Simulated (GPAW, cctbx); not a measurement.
## Bonding in AlN with Si on a Al site as X-rays see it

Question: by how much does bonding change the X-ray structure factors of AlN with Si on a Al site, and what does a routine refinement make of it?

The cell is our own: AlN with Si on a Al site, neutral, in a cell of 16 atoms, repeated periodically, so this is a dense ordered array of defects; cell and atoms are relaxed. All numbers below are calculated.

## Step 1: Relax the structure

The density hangs on the geometry, so cell and atoms are relaxed first, with the symmetry held. The cutoff is set higher than for the density because stress converges slowly with plane waves.

Settings: GPAW 26.7.0, PBE, 900 eV, 3×3×3 k-points, Fermi–Dirac width 0.1 eV, spin-polarised, BFGS to 0.04 eV/Å.

```console
$ OMP_NUM_THREADS=1 mpirun -n 8 gpaw python run.py > gpaw.log
```

```text
BFGS:    0     -117.590486        1.585580
BFGS:    1     -117.762410        1.225028
BFGS:    2     -117.932100        0.292884
BFGS:    3     -117.939160        0.127631
BFGS:    4     -117.941287        0.071041
BFGS:    5     -117.942457        0.053342
BFGS:    6     -117.942611        0.050499
BFGS:    7     -117.942658        0.035780
cell  6.2166 6.2166 6.2166  60.00 60.00 60.00
volume 169.882 A^3, largest force 0.020 eV/A, largest stress 0.54 GPa
```

After 7 steps the volume has changed by -0.3 % and the energy by -0.352 eV; the largest stress left is 0.54 GPa. It took 6.3 min on 8 cores of Arm Neoverse N1 (shared host), peak memory 4.2 GiB.

Shortest distances after relaxation: N–Si 1.817 Å, Al–N 1.889 Å, N–N 2.968 Å, Al–Al 3.073 Å.

Relaxed structure: F-43m (no. 216), a = 8.7916 Å, b = 8.7916 Å, c = 8.7916 Å, α = 90.00°, β = 90.00°, γ = 90.00°.

| atom | mult. | x | y | z |
| --- | --- | --- | --- | --- |
| Si1 | 4 | 0 | 0 | 0 |
| Al1 | 24 | 1/4 | 1/4 | 0.5028 |
| Al2 | 4 | 1/2 | 0 | 0 |
| N1 | 16 | 0.1193 | 0.8807 | 0.8807 |
| N2 | 16 | 0.1251 | 0.1251 | 0.6251 |

## Step 2: The all-electron density

X-rays see the whole electron density, so the PAW density is rebuilt with its core regions. Subtracting spherical free atoms from the same code cancels the cores and leaves the deformation density Δρ, the part due to bonding.

Settings: PBE, 550 eV, 4×4×4 k-points, Fermi–Dirac width 0.1 eV, spin-polarised; supercell of 16 atoms.

```console
$ OMP_NUM_THREADS=1 mpirun -n 8 gpaw python run.py > gpaw.log
```

```text
|iter:   1|       0s | -129.413866 | -0.21 |       |  +0.7849|
|iter:   2|       3s | -125.762450 | -1.60 | -0.56 |  +0.7504|
|iter:   3|       6s | -115.256345 | -0.27 | -0.61 |  +0.4228|
...
|iter:   8|      25s | -115.392657c| -5.79 | -3.22 |  +0.0071|
|iter:   9|      28s | -115.392662c| -6.39 | -3.71 |  +0.0053|
|iter:  10|      31s | -115.392665c| -7.80c| -4.04c|  +0.0032|
```

```text
grid (70, 70, 70)  electrons 161.000  moved by bonding 4.948 e
deformation density beyond 0.5 A of the nuclei: max 0.280, min -0.162 e/A^3
```

Deformation density in a plane through the shortest contact of the Si atom at the origin, in 0.01 e/Å³ (clipped at ±99); x from -1.6 to 3.4 Å, y from 2.4 down to -2.4 Å:

```text
 -1   5   3   6  11   8  -1  -3  -4  -4  -4  -5  -6  -7  -6  -4
 10  18   .   .  18   7   1  -3  -4  -4  -4  -4  -4  -4  -4  -4
 13  23   .   .   .   4   1  -4  -5  -4  -4  -4  -4  -4  -4  -4
  3  11  12  20  24  12  -1  -5  -4  -3  -2  -1  -1  -3  -4  -4
 -3   1   8  18  19   3  -8  -6   0   3   5   9   7   0  -3  -4
 -4  -5  -7  -7  -1   .  -9   2  15  10   .  17   9   3  -3  -4
 -4  -7 -13 -14   .   .   .  12  27   .   .   .   3   3  -2  -4
 -4  -6 -10 -12  -8   . -10   2  16  13   .  25  12   3  -3  -4
 -4  -5  -6  -8 -10 -14 -13  -5   2   9  16  21  12  -1  -6  -5
 -4  -5  -5  -5  -6  -7  -7  -5  -3  -2   0   1  -1  -7  -8  -2
 -4  -5  -5  -5  -4  -4  -4  -4  -5  -7 -10  -5   .   .  -3   7
 -4  -4  -4  -4  -4  -4  -4  -4  -5  -7 -10  -5   .   .  -2  10
 -4  -3  -2  -1  -1  -2  -4  -4  -4  -5  -7  -8  -8  -9  -8   1
```

Atoms in or within 0.15 Å of the plane: Si (0.0, 0.0), Al (2.5, -1.8), N (1.8, 0.0), N (-0.6, 1.7) Å. Dots mark points within about 0.45 Å of a nucleus; large values next to them are atomic features.

Along the shortest contact from the Si atom at the map's origin, Si–N at 1.82 Å, Δρ is +0.23 e/Å³ at the midpoint and highest, +0.27, 1.08 Å from Si (points within 0.5 Å of a nucleus left out): a bond charge, the mark of covalency, pulled towards N. At the midpoints of other shortest contacts it is +0.17 (Al–N, 1.89 Å), -0.07 (N–N, 2.97 Å), +0.04 (Al–Al, 3.07 Å) and +0.03 (Si–Al, 3.11 Å) e/Å³. Point values carry grid noise of about 0.01 e/Å³. The moments given at the start die out. The run needed 10 iterations, 59 s.

Voronoi charges that stand out: Si1 +0.468, N9 -0.380, N10 -0.380, N11 -0.380, N12 -0.471, N13 -0.380 e; medians by element: Si +0.468, Al +0.419, N -0.425 e.

## Step 3: Structure factors

The Fourier components of Δρ, added to those of the free atoms, give the static X-ray structure factors; the Mott–Bethe relation turns them into the Fourier components V of the potential that fast electrons feel.

```text
static structure factors of the conventional cell: F in electrons, V (Mott-Bethe) in volts
   h  k  l      d  |F| table  |F| free   |F| DFT   change   |V| free  |V| DFT  change %
   1  1  1  5.0758    11.326    11.305    11.530    0.225     0.261    0.251     -3.9
   0  2  0  4.3958    10.065    10.027    10.247    0.220     0.227    0.198    -12.6
   0  2  2  3.1083     3.170     3.196     2.868   -0.327     0.098    0.119     21.9
   1  3  1  2.6508     3.612     3.648     3.831    0.184     0.113    0.105     -7.6
   2  2  2  2.5379   330.962   330.966   337.098    6.132     6.300    6.012     -4.6
   0  4  0  2.1979   150.101   150.425   140.991   -9.434     1.513    1.821     20.3
   1  3  3  2.0169    10.006     9.983    10.293    0.310     0.173    0.165     -4.5
   0  4  2  1.9659     2.485     2.435     2.620    0.185     0.029    0.024    -16.5
   2  4  2  1.7946     7.763     7.767     8.019    0.253     0.177    0.171     -3.2
   3  3  3  1.6919     8.027     8.052     8.314    0.262     0.173    0.168     -2.9
   1  5  1  1.6919     4.436     4.396     4.405    0.009     0.052    0.049     -5.6
   0  4  4  1.5541   340.308   339.762   340.651    0.890     4.912    4.897     -0.3
   1  5  3  1.4861     6.082     6.090     6.114    0.024     0.105    0.104     -0.3
   2  4  4  1.4653     4.936     4.969     4.886   -0.083     0.107    0.108      1.1
```

The largest X-ray change is -9.43 e on 040, 6.3 % of |F|. For electrons V goes as (Z − F)/g², so a change of F counts against Z − F, which is small at low angle and wherever the atoms' terms cancel: |V| of 040 moves by +20.3 % (1.51 to 1.82 V) against -6.3 % in |F|. The tabulated Hartree–Fock atoms differ from the free DFT atoms by up to 0.55 e, so the choice of reference atom matters too.

The weak rows with an odd index exist only through the defect array; among them the largest relative change is on 131, which goes from 3.65 to 3.83 e (+5.0 %).

## Step 4: Refining ordinary atoms against data with bonding

Routine crystallography fits spherical atoms. To see the bias, intensities are simulated from tabulated atoms plus the DFT change ΔF, so that bonding alone can misfit (11112 reflections of the full sphere, merged to the counts below, to 0.4 Å, 0.5 % proportional noise plus counting noise, assumed isotropic U as listed, Δρ smeared by the mean U) and refined with cctbx over different ranges.

| range | data | R1 | GooF | U Si1 (true 0.0055) | U Al1 (true 0.0056) | U Al2 (true 0.0056) | U N1 (true 0.0065) | largest shift (Å) | Δρ max, min (e/Å³) |
| --- | --- | --- | --- | --- | --- | --- | --- | --- | --- |
| all data | 607 | 0.0117 | 1.48 | 0.0055 | 0.0056 | 0.0056 | 0.0066 | 0.0002 | 0.15, -0.16 |
| low resolution, d > 0.84 | 89 | 0.0120 | 3.13 | 0.0057 | 0.0056 | 0.0056 | 0.0070 | 0.0008 | 0.13, -0.15 |
| high order, d < 0.75 | 493 | 0.0109 | 0.96 | 0.0055 | 0.0056 | 0.0056 | 0.0065 | 0.0003 | 0.10, -0.13 |
| occupancies free, d > 0.7 | 136 | 0.0120 | 2.49 | 0.0052 | 0.0056 | 0.0055 | 0.0076 | 0.0009 | 0.14, -0.12 |

With all data GooF is 1.48, so the misfit of spherical atoms stands above the noise; the top residual peak lies 0.91 Å from N and 0.91 Å from Si, between them. No U is off by more than 3 s.u. at low resolution. With Si1 held at 1 and the scale free, the other occupancies refine to Al1 1.004(0.008), Al2 0.996(0.015), N1 1.030(0.009) and N2 1.029(0.019), on sites that are all full: they absorb part of the misfit, and only ratios to the fixed site mean anything.

## Step 5: Answer

Bonding moves 4.95 e in the primitive cell of AlN with Si on a Al site and changes the structure factors of the conventional cell in the table above by at most 9.43 e (040, 6.3 %). The shortest bond, Si–N, has Δρ = +0.23 e/Å³ at its midpoint, a covalent bond charge. With all data GooF is 1.48, so the misfit of spherical atoms stands above the noise. Limits: static density, frozen cores, no spin–orbit coupling; a small neutral cell, so defects interact.

[Outputs are excerpts: Python notices, other lines and further rows are left out; steps that failed or that the build refused (PBEsol, TPSS) are not shown.]

[Logs are printed without paths, hosts, clocks, repeated set-up lines and the standing remarks that a program may print on its own settings, such as how far it seeks lower states.]
